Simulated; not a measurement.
**Electron–phonon scattering in Ir(100) film of 5 layers**

The plan: relax Ir(100) film of 5 layers, check its phonons, and, if the lattice is stable, compute its Eliashberg function and ρ(T).

Calculated with an electronic-structure code; DFT PBE, scalar-relativistic, plane waves, PAW; PAW set soft_1.

### Step 1. The starting structure

The cell holds 5 atoms: 5 Ir. Cell: a = 2.715 Å, b = 2.715 Å, c = 18.680 Å, α = 90.0°, β = 90.0°, γ = 90.0°. It derives from Ir. Vacuum lies along c.

### Step 2. Rough relaxation

The start is far from rest, so a relaxation with loose thresholds does the first part.

The input, input.yaml:

```yaml
crystal:
  lattice:
    - [2.71529, 0.0, 0.0]
    - [0.0, 2.71529, 0.0]
    - [0.0, 0.0, 18.68]
  atoms:
    - { symbol: Ir, position: [0.0, 0.0, 0.29443255] }
    - { symbol: Ir, position: [0.5, 0.5, 0.39721627] }
    - { symbol: Ir, position: [0.0, 0.0, 0.5] }
    - { symbol: Ir, position: [0.5, 0.5, 0.60278373] }
    - { symbol: Ir, position: [0.0, 0.0, 0.70556745] }
  periodic: [true, true, false]
kpoints:
  mp_grid: { grid: [8, 8, 1] }
hamiltonian:
  xc: pbe
  pseudopotentials: { kind: paw, paw: { folder: soft_1 } }
scf:
  occupations: { method: gaussian, width: 0.1 }
output:
  forces: true
  stress: true
  eigenvalues: true
relax:
  adjacent_minimum: "off"
  f_tol: 0.05
  max_steps: 80
  cell: { stress_2d_tol: 0.02 }
```

Run with:

```bash
$ dft run input.yaml --threads 4 --pin off --max-ram 20480MiB --backend cpu --events-out ev --progress --plain --runs-dir out
```

Numbers of over 12 decimals in the logs are rounded to 6 here.

Output:

```text
Warning: crystal.periodic: the lattice vector that does not repeat stood 0.000° off the slab's normal, 18.680 Å along it as the deck builds it. The run solves the slab on a vector along the normal, 39.160 Å long, with every atom where it was (on the deck's vector they left 11.00 Å outside them, and the widest stretch free of ions among them is 1.92 Å). A fractional position that the run reports is one of the run's ce [...]
The last accepted step is kept in <dir> (removed where the run ends without a failure and the disk answers)
crystal.periodic: the lattice vector that does not repeat stood 0.000° off the slab's normal, 18.680 Å along it as the deck builds it. The run solves the slab on a vector along the normal, 39.160 Å long, with every atom where it was (on the deck's vector they left 11.00 Å outside them, and the widest stretch free of ions among them is 1.92 Å). A fractional position that the run reports is one of the run's cell, which [...]
Engine: dft, aarch64-unknown-linux-gnu
Pseudopotentials: kind: paw
Pseudopotential: Ir, paw, valence charge 17, recommended cutoff 420 eV (normal), soft_1/Ir.paw
Functional definition: PBE
  parameter kappa = 0.804
  parameter beta = 0.066725
  exchange = pbe_x(kappa = kappa, mu = beta*pi^2/3)
  correlation = pbe_c(beta = beta)
Crystal: 5 atoms, lattice volume = 288.719 Å³
Basis set: ecut = 420 eV, 5751 PW (Γ), exchange–correlation on 40×40×540 points (8 copies of the dense FFT grid, shifted against one another)
Bands: 51, of which v1, the nominal top of the filled ones, is band 43 counted from 1 (42 counted from 0)
Symmetry: 16 space group operations
Space group: P4/mmm (ITA 123), of the structure as read, at distance tolerance 6.6e-5 Å
k-points: 15 of 64
Non-local potential: Ir, projectors of the file, l = 0: 3, l = 1: 2, l = 2: 2, l = 3: 1
PAW form: soft (Blöchl's): semilocal exchange-correlation on the pseudo side does not see the compensation charge
PAW one-centre angular grid: Ir, 590 points (default); XC on 64 Gauss nodes
Initial density: superposition of atomic densities (neutral atoms: chi_scale 0, normalization atom)
Initial wavefunctions: pseudopotential atomic-orbital guess
Functional: x = pbe(κ = 0.804, μ = 0.219515), c = pbe(β = 0.066725)
iter 1 solved again at ethr=3.02e-3 eV; its pass at ethr=3.10e-3 eV (dr2=2.57e0 eV) is discarded
SCF iter   1: F=—  HF=-59681.955790 eV  |F-HF|=—  |Δ(HF+E_count)|=         —  Δρ=2.56e-2  dr2=2.57e0  ethr=3.02e-3  ⟨swp⟩=1.3  Hψ=6781  notcnv=0
preconditioner: auto → LDOS  [metal: Δε(μ)=0.017 eV  Ē_g=6.248 eV  σ=0.100 eV  W_gap=0.10  n_scr=26 (ndim 8)  ℏωp=14.7 eV  f_vac=0.703  D(μ)=4.82/eV (n_scr^D=20)  β→1.0]
SCF iter   2: F=—  HF=-59681.974458 eV  |F-HF|=—  |Δ(HF+E_count)|=   1.87e-2  Δρ=2.21e-2  dr2=2.78e0  ethr=3.02e-3  ⟨swp⟩=4.9  Hψ=2046  notcnv=0
SCF iter   3: F=—  HF=-59681.378024 eV  |F-HF|=—  |Δ(HF+E_count)|=   5.96e-1  Δρ=3.64e-3  dr2=8.35e-2  ethr=3.02e-3  ⟨swp⟩=3.1  Hψ=1610  notcnv=0  defer=29
SCF iter   4: F=—  HF=-59681.390471 eV  |F-HF|=—  |Δ(HF+E_count)|=   1.24e-2  Δρ=2.18e-3  dr2=1.25e-2  ethr=9.82e-5  ⟨swp⟩=3.2  Hψ=1764  notcnv=0  defer=29
SCF iter   5: F=—  HF=-59681.387117 eV  |F-HF|=—  |Δ(HF+E_count)|=   3.35e-3  Δρ=5.42e-4  dr2=6.43e-4  ethr=1.47e-5  ⟨swp⟩=3.1  Hψ=1628  notcnv=0  defer=29
SCF iter   6: F=—  HF=-59681.387145 eV  |F-HF|=—  |Δ(HF+E_count)|=   2.81e-5  Δρ=2.10e-4  dr2=1.86e-4  ethr=7.57e-7  ⟨swp⟩=3.6  Hψ=1860  notcnv=0  defer=29
SCF iter   7: F=—  HF=-59681.387123 eV  |F-HF|=—  |Δ(HF+E_count)|=   2.13e-5  Δρ=8.37e-5  dr2=1.74e-5  ethr=2.18e-7  ⟨swp⟩=3.4  Hψ=1585  notcnv=0  defer=29
SCF iter   8: F=—  HF=-59681.386903 eV  |F-HF|=—  |Δ(HF+E_count)|=   2.21e-4  Δρ=1.43e-5  dr2=8.43e-7  ethr=2.05e-8  ⟨swp⟩=3.4  Hψ=1839  notcnv=0  defer=29
SCF iter   9: F=—  HF=-59681.386903 eV  |F-HF|=—  |Δ(HF+E_count)|=   5.69e-7  Δρ=9.78e-6  dr2=2.25e-7  ethr=1.18e-10  ⟨swp⟩=22.5  Hψ=5551  notcnv=0
iter 10 did not close the SCF: its close was put off until two iterations running show no level that it waits for move by more than its bar (scf_convergence_deferred on its scf_iter line)
SCF iter  10: F=-59681.386904 eV  HF=-59681.386903 eV  |F-HF|=3.79e-8  |Δ(HF+E_count)|=   3.78e-9  Δρ=1.45e-6  dr2=3.81e-9  ethr=1.18e-10  ⟨swp⟩=7.6  Hψ=3341  notcnv=0
SCF iter  11: F=-59681.386904 eV  HF=-59681.386904 eV  |F-HF|=2.79e-9  |Δ(HF+E_count)|=   3.67e-8  Δρ=3.97e-7  dr2=6.40e-10  ethr=4.48e-12  ⟨swp⟩=4.7  Hψ=3340  notcnv=0
SCF 1 converged in 11 iterations: F = -59681.386904 eV  dr2 = 6.40e-10
  greatest PAW one-centre occupation: 1.000 electrons in one spin orbital (limit 2), on the Ir atom at site 2 (counted from 0), in its partial waves of l = 0
relax step   1: F+E_penalty+E_count = -59681.38690351 eV  Δ(F+E_penalty+E_count) = +0.000e0 eV  max|allowed force component| = 1.121e0 eV/Å  Δτ_max = 0.0000 Å  P = -4.083 N/m  Ω = 288.719 Å³  fix = [c, alpha, beta]  reactions: c +0.000 N/m  (11 SCF iters, dr2 threshold 1.00e-7 eV, accepted)
Crystal: 5 atoms, lattice volume = 281.786 Å³
Basis set: ecut = 420 eV, 5551 PW (Γ), exchange–correlation on 40×40×540 points (8 copies of the dense FFT grid, shifted against one another)
Initial density: handed on by an earlier stage of this run
Initial wavefunctions: those handed on with the density
iter 1 solved again at ethr=2.11e-4 eV; its pass at ethr=3.10e-3 eV (dr2=1.79e-1 eV) is discarded
SCF iter   1: F=—  HF=-59681.358044 eV  |F-HF|=—  |Δ(HF+E_count)|=         —  Δρ=7.84e-3  dr2=1.82e-1  ethr=2.11e-4  ⟨swp⟩=2.9  Hψ=5601  notcnv=0
preconditioner: auto → LDOS  [metal: Δε(μ)=0.033 eV  Ē_g=6.340 eV  σ=0.100 eV  W_gap=0.18  n_scr=26 (ndim 8)  ℏωp=14.8 eV  f_vac=0.705  D(μ)=4.66/eV (n_scr^D=20)  β→1.0]
SCF iter   2: F=—  HF=-59681.354540 eV  |F-HF|=—  |Δ(HF+E_count)|=   3.50e-3  Δρ=3.46e-3  dr2=5.43e-2  ethr=2.11e-4  ⟨swp⟩=2.4  Hψ=1336  notcnv=0
SCF iter   3: F=—  HF=-59681.340257 eV  |F-HF|=—  |Δ(HF+E_count)|=   1.43e-2  Δρ=1.19e-3  dr2=7.31e-3  ethr=6.38e-5  ⟨swp⟩=3.9  Hψ=2022  notcnv=0
SCF iter   4: F=—  HF=-59681.338643 eV  |F-HF|=—  |Δ(HF+E_count)|=   1.61e-3  Δρ=3.45e-4  dr2=3.51e-4  ethr=8.60e-6  ⟨swp⟩=3.1  Hψ=1558  notcnv=0
SCF iter   5: F=—  HF=-59681.338432 eV  |F-HF|=—  |Δ(HF+E_count)|=   2.12e-4  Δρ=6.84e-5  dr2=7.70e-6  ethr=4.13e-7  ⟨swp⟩=3.3  Hψ=1756  notcnv=0
SCF iter   6: F=—  HF=-59681.338446 eV  |F-HF|=—  |Δ(HF+E_count)|=   1.41e-5  Δρ=1.85e-5  dr2=1.02e-6  ethr=9.06e-9  ⟨swp⟩=3.9  Hψ=1915  notcnv=0
SCF iter   7: F=-59681.338448 eV  HF=-59681.338447 eV  |F-HF|=1.80e-7  |Δ(HF+E_count)|=   1.88e-6  Δρ=4.32e-6  dr2=5.13e-8  ethr=5.88e-10  ⟨swp⟩=15.5  Hψ=4973  notcnv=0
[...]
preconditioner: auto → LDOS  [metal: Δε(μ)=0.065 eV  Ē_g=6.156 eV  σ=0.100 eV  W_gap=0.35  n_scr=26 (ndim 8)  ℏωp=14.7 eV  f_vac=0.705  D(μ)=4.24/eV (n_scr^D=20)  β→1.0]
SCF iter   2: F=—  HF=-59681.466370 eV  |F-HF|=—  |Δ(HF+E_count)|=   2.70e-3  Δρ=1.81e-3  dr2=1.76e-2  ethr=8.05e-5  ⟨swp⟩=3.0  Hψ=1449  notcnv=0
SCF iter   3: F=—  HF=-59681.463059 eV  |F-HF|=—  |Δ(HF+E_count)|=   3.31e-3  Δρ=6.18e-4  dr2=3.07e-3  ethr=2.08e-5  ⟨swp⟩=3.1  Hψ=1308  notcnv=0
SCF iter   4: F=—  HF=-59681.462298 eV  |F-HF|=—  |Δ(HF+E_count)|=   7.61e-4  Δρ=1.38e-4  dr2=2.26e-5  ethr=3.61e-6  ⟨swp⟩=3.5  Hψ=1566  notcnv=0
SCF iter   5: F=—  HF=-59681.462351 eV  |F-HF|=—  |Δ(HF+E_count)|=   5.24e-5  Δρ=4.28e-5  dr2=3.47e-6  ethr=2.66e-8  ⟨swp⟩=4.2  Hψ=2185  notcnv=0
SCF iter   6: F=—  HF=-59681.462129 eV  |F-HF|=—  |Δ(HF+E_count)|=   2.21e-4  Δρ=1.09e-5  dr2=2.56e-7  ethr=4.09e-9  ⟨swp⟩=4.0  Hψ=1983  notcnv=0
SCF iter   7: F=—  HF=-59681.462129 eV  |F-HF|=—  |Δ(HF+E_count)|=   1.65e-7  Δρ=2.89e-6  dr2=4.75e-8  ethr=3.02e-10  ⟨swp⟩=3.6  Hψ=1881  notcnv=0
SCF iter   8: F=—  HF=-59681.462129 eV  |F-HF|=—  |Δ(HF+E_count)|=   1.99e-8  Δρ=7.17e-7  dr2=1.02e-9  ethr=5.59e-11  ⟨swp⟩=3.7  Hψ=1736  notcnv=0
SCF iter   9: F=—  HF=-59681.462129 eV  |F-HF|=—  |Δ(HF+E_count)|=   8.50e-9  Δρ=2.56e-7  dr2=2.53e-10  ethr=1.20e-12  ⟨swp⟩=3.6  Hψ=1911  notcnv=0
SCF iter  10: F=—  HF=-59681.462129 eV  |F-HF|=—  |Δ(HF+E_count)|=   3.23e-9  Δρ=5.98e-8  dr2=2.54e-11  ethr=1.00e-12  ⟨swp⟩=2.0  Hψ=929  notcnv=0
SCF iter  11: F=—  HF=-59681.462129 eV  |F-HF|=—  |Δ(HF+E_count)|=  1.02e-10  Δρ=3.41e-8  dr2=3.39e-12  ethr=1.00e-12  ⟨swp⟩=16.1  Hψ=6068  notcnv=0
SCF iter  12: F=-59681.462129 eV  HF=-59681.462129 eV  |F-HF|=6.55e-11  |Δ(HF+E_count)|=  3.86e-10  Δρ=8.72e-9  dr2=2.65e-13  ethr=1.00e-12  ⟨swp⟩=8.9  Hψ=4147  notcnv=0
SCF 3 converged in 12 iterations: F = -59681.462129 eV  dr2 = 2.65e-13
relax step   3: F+E_penalty+E_count = -59681.46212936 eV  Δ(F+E_penalty+E_count) = -7.523e-2 eV  max|allowed force component| = 1.187e-1 eV/Å  Δτ_max = 0.0541 Å  P = -0.672 N/m  Ω = 286.754 Å³  energy of the carried Pulay correction = +2.573e-4 eV  fix = [c, alpha, beta]  reactions: c +0.000 N/m  (12 SCF iters, accepted)
[...]
relax step   4: F+E_penalty+E_count = -59681.46322538 eV  Δ(F+E_penalty+E_count) = -1.096e-3 eV  max|allowed force component| = 3.246e-2 eV/Å  Δτ_max = 0.0139 Å  P = +0.698 N/m  Ω = 286.307 Å³  energy of the carried Pulay correction = +3.162e-4 eV  fix = [c, alpha, beta]  reactions: c +0.000 N/m  (5 SCF iters, dr2 threshold 5.00e-7 eV, accepted)
[...]
relax step   5: F+E_penalty+E_count = -59681.46351567 eV  Δ(F+E_penalty+E_count) = -2.903e-4 eV  max|allowed force component| = 3.221e-3 eV/Å  Δτ_max = 0.0023 Å  P = +0.003 N/m  Ω = 286.827 Å³  energy of the carried Pulay correction = +2.476e-4 eV  fix = [c, alpha, beta]  reactions: c +0.000 N/m  (4 SCF iters, dr2 threshold 3.90e-7 eV, accepted)
Initial wavefunctions: pseudopotential atomic-orbital guess (no wavefunctions were taken with the density)
iter 1 solved again at ethr=1.59e-8 eV; its pass at ethr=3.10e-3 eV (dr2=1.35e-5 eV) is discarded
SCF iter   1: F=—  HF=-59681.463350 eV  |F-HF|=—  |Δ(HF+E_count)|=         —  Δρ=1.16e-5  dr2=1.60e-7  ethr=1.59e-8  ⟨swp⟩=9.9  Hψ=11040  notcnv=0
preconditioner: auto → LDOS  [metal: Δε(μ)=0.059 eV  Ē_g=6.182 eV  σ=0.100 eV  W_gap=0.32  n_scr=26 (ndim 8)  ℏωp=14.7 eV  f_vac=0.706  D(μ)=4.14/eV (n_scr^D=20)  β→1.0]
SCF iter   2: F=—  HF=-59681.463252 eV  |F-HF|=—  |Δ(HF+E_count)|=   9.79e-5  Δρ=5.34e-6  dr2=2.18e-7  ethr=1.89e-10  ⟨swp⟩=4.3  Hψ=2374  notcnv=0
SCF iter   3: F=—  HF=-59681.463252 eV  |F-HF|=—  |Δ(HF+E_count)|=   1.81e-8  Δρ=1.33e-6  dr2=1.49e-8  ethr=1.89e-10  ⟨swp⟩=3.6  Hψ=1780  notcnv=0
SCF iter   4: F=—  HF=-59681.463252 eV  |F-HF|=—  |Δ(HF+E_count)|=   5.77e-9  Δρ=4.04e-7  dr2=5.70e-10  ethr=1.75e-11  ⟨swp⟩=3.0  Hψ=1579  notcnv=0
SCF iter   5: F=—  HF=-59681.463252 eV  |F-HF|=—  |Δ(HF+E_count)|=   1.42e-9  Δρ=1.05e-7  dr2=2.28e-11  ethr=1.00e-12  ⟨swp⟩=3.5  Hψ=1838  notcnv=0
SCF iter   6: F=—  HF=-59681.463252 eV  |F-HF|=—  |Δ(HF+E_count)|=  4.00e-10  Δρ=3.28e-8  dr2=3.19e-12  ethr=1.00e-12  ⟨swp⟩=19.1  Hψ=6268  notcnv=0
SCF iter   7: F=-59681.463252 eV  HF=-59681.463252 eV  |F-HF|=1.16e-10  |Δ(HF+E_count)|=  2.98e-10  Δρ=9.36e-9  dr2=2.59e-13  ethr=1.00e-12  ⟨swp⟩=9.1  Hψ=4240  notcnv=0
SCF 6 converged in 7 iterations: F = -59681.463252 eV  dr2 = 2.59e-13
relax step   6: F+E_penalty+E_count = -59681.46325222 eV  Δ(F+E_penalty+E_count) = +2.635e-4 eV  max|allowed force component| = 3.152e-3 eV/Å  Δτ_max = 0.0000 Å  P = +0.008 N/m  Ω = 286.827 Å³  fix = [c, alpha, beta]  reactions: c +0.000 N/m  stress off target by 7.79e-3 N/m on what of the cell is left free  SCF on the basis re-selected at this cell (its energy is not comparable with the rows above)  (7 SCF iters)
basis re-selected at this cell: Δ(F+E_penalty+E_count) = +2.635e-4 eV, ΔP = +0.004 N/m vs the last step (what re-selecting the basis moved, of the pressure what is left beyond the Pulay correction that the steps carried, after the strain that the cell walked since its last selection, with what the two solves' SCF thresholds leave and, on support functions, any second-order correction that the steps lacked; it is no m [...]
SCF converged after 7 iterations
Free energy (F): -59681.463252 eV
Harris-Foulkes:  -59681.463252 eV  (|F-HF|=1.16e-10)
Internal energy: -59681.442554 eV  (E = F + TS)
E sigma→0 (E₀):  -59681.452903 eV
Entropy (-TS):   -0.020698 eV (-4.140 meV/atom)
Fermi energy:    -5.504299 eV
--- Per-component energies (eV) ---
  E_band       = -3050.668112
  E_kinetic    = 2697.063126
  E_local      = -596291.354149  (includes V_loc(G=0)·N_el)
  E_nonlocal   = 950.745338
  E_hartree    = 296137.716556
  E_xc         = -1148.171167
  E_vxc        = -1279.202909  (∫ρ·V_xc dr)
  E_paw        = -46326.201963  (= ΣΔE_a)
  E_vpaw       = -1403.354511  (= ΣTr[D̂ρ^β])
  E_aug_tail   = 0.001761  (compensation charges beyond the density's cutoff)
  E_ewald      = 284298.757944
  E_smearing   = -0.020698  (= −TS)
  E_closure    = 0.000000  (closes the sum)
  Σ components = -59681.463252   (vs F -59681.463252, Δ=0.00e0)
--- Forces (eV/Å), atoms counted from 1 ---
  atom   1  Ir     0.00000000     0.00000000    -0.00108292
  atom   2  Ir     0.00000000     0.00000000     0.00315195
  atom   3  Ir    -0.00000000    -0.00000000     0.00000000
  atom   4  Ir     0.00000000     0.00000000    -0.00315195
  atom   5  Ir     0.00000000     0.00000000     0.00108292
  max |Σ_I F_I| component: 1.33e-28 eV/Å
--- 2D stress c σ (N/m, compression-positive) ---
        0.007789       0.000000       0.000000
        0.000000       0.007789       0.000000
        0.000000       0.000000       0.000000
  P = ½ c Tr σ = 0.0078 N/m
--- Band table (eV; the first three rows and the last of 15) ---
  k-point 0: bands = [... 39 lower, -6.7971, -6.4811, -6.1625, -5.3561, -5.2303, -5.2303, -5.0258, -4.6631, ... 4 higher]
  k-point 1: bands = [... 39 lower, -6.7913, -6.4544, -6.3977, -6.0640, -5.9976, -5.3976, -5.0187, -4.9839, ... 4 higher]
  k-point 2: bands = [... 39 lower, -6.6331, -6.4958, -6.3927, -6.3812, -6.0710, -5.5290, -4.9898, -4.5316, ... 4 higher]
  k-point 14: bands = [... 39 lower, -4.8802, -4.1052, -4.1032, -3.8893, -3.3269, -3.3268, -2.3911, -2.3911, ... 4 higher]
--- Relaxed structure (5 steps of the walk, 4 accepted, 1 SCFs on fresh bases) ---
  F+E_penalty+E_count = -59681.46325222 eV   max|allowed force component| = 3.152e-3 eV/Å   (the final SCF, on the basis selected at the relaxed cell)
  cell:  # Å, volume = 286.8273 Å³
    - [2.706381, 0, 0.0]
    - [0, 2.706381, 0.0]
    - [0.0, 0.0, 39.159999864]
  atoms:
    - { symbol: Ir, position: [0, 0, 0.140891] }
    - { symbol: Ir, position: [0.500000, 0.500000, 0.188185] }
    - { symbol: Ir, position: [0, 0, 0.238509] }
    - { symbol: Ir, position: [0.500000, 0.500000, 0.288832] }
    - { symbol: Ir, position: [0, 0, 0.336127] }
```

Wall time 32 s (4 threads of Arm Neoverse V1, shared host); peak memory 0.73 GiB.

The steps of the relaxation:

| step | energy less that of the first step (eV) | largest force component (eV/Å) | volume (Å³) |
| --- | --- | --- | --- |
| 1 | 0.0000 | 1.1211 | 288.72 |
| 2 | 0.0485 | 1.4294 | 281.79 |
| 3 | -0.0752 | 0.1187 | 286.75 |
| 4 | -0.0763 | 0.0325 | 286.31 |
| 5 | -0.0766 | 0.0032 | 286.83 |
| 6* | -0.0763 | 0.0032 | 286.83 |

Relaxation steps marked * repeat the geometry before them on a plane-wave basis chosen anew for their cell, so energy and pressure can jump there. Relaxation step 2 was tried and not accepted.

Forces are held to the 16 operations that the run works with; a distortion that breaks them can't arise in this run.

```csv
cell as run,before,after,change
a (Å),2.715,2.706,-0.3 %
b (Å),2.715,2.706,-0.3 %
```

The atoms that moved most (Å, along periodic axes as changes of fractional coordinates times the final cell, across vacuum about the mean position):

```csv
atom,dx,dy,dz,length
Ir4,0.000,0.000,0.051,0.051
Ir2,0.000,0.000,-0.051,0.051
Ir5,0.000,0.000,-0.017,0.017
Ir1,0.000,0.000,0.017,0.017
```

Final coordinates:

```xyz
5
Lattice="2.7064 0.0000 0.0000 0.0000 2.7064 0.0000 0.0000 0.0000 39.1600" Properties=species:S:1:pos:R:3
Ir    0.0000    0.0000    5.5173
Ir    1.3532    1.3532    7.3693
Ir    0.0000    0.0000    9.3400
Ir    1.3532    1.3532   11.3107
Ir    0.0000    0.0000   13.1627
```

Numbers from this step:

| Quantity | Value |
| --- | --- |
| metallic on mesh | yes |
| gap on the k-mesh | 0 eV |

The relaxation ends with a largest force component of 0.0032 eV/Å.

[end of part 1 of 4]

[Logs are printed without paths, hosts, clocks, repeated set-up lines and the standing remarks that a program may print on its own settings, such as how far it seeks lower states.]

[Hosts, paths, dates, database ids (printed as entryN), source tags and the programs' standing remarks are cut or masked in the printed files.]
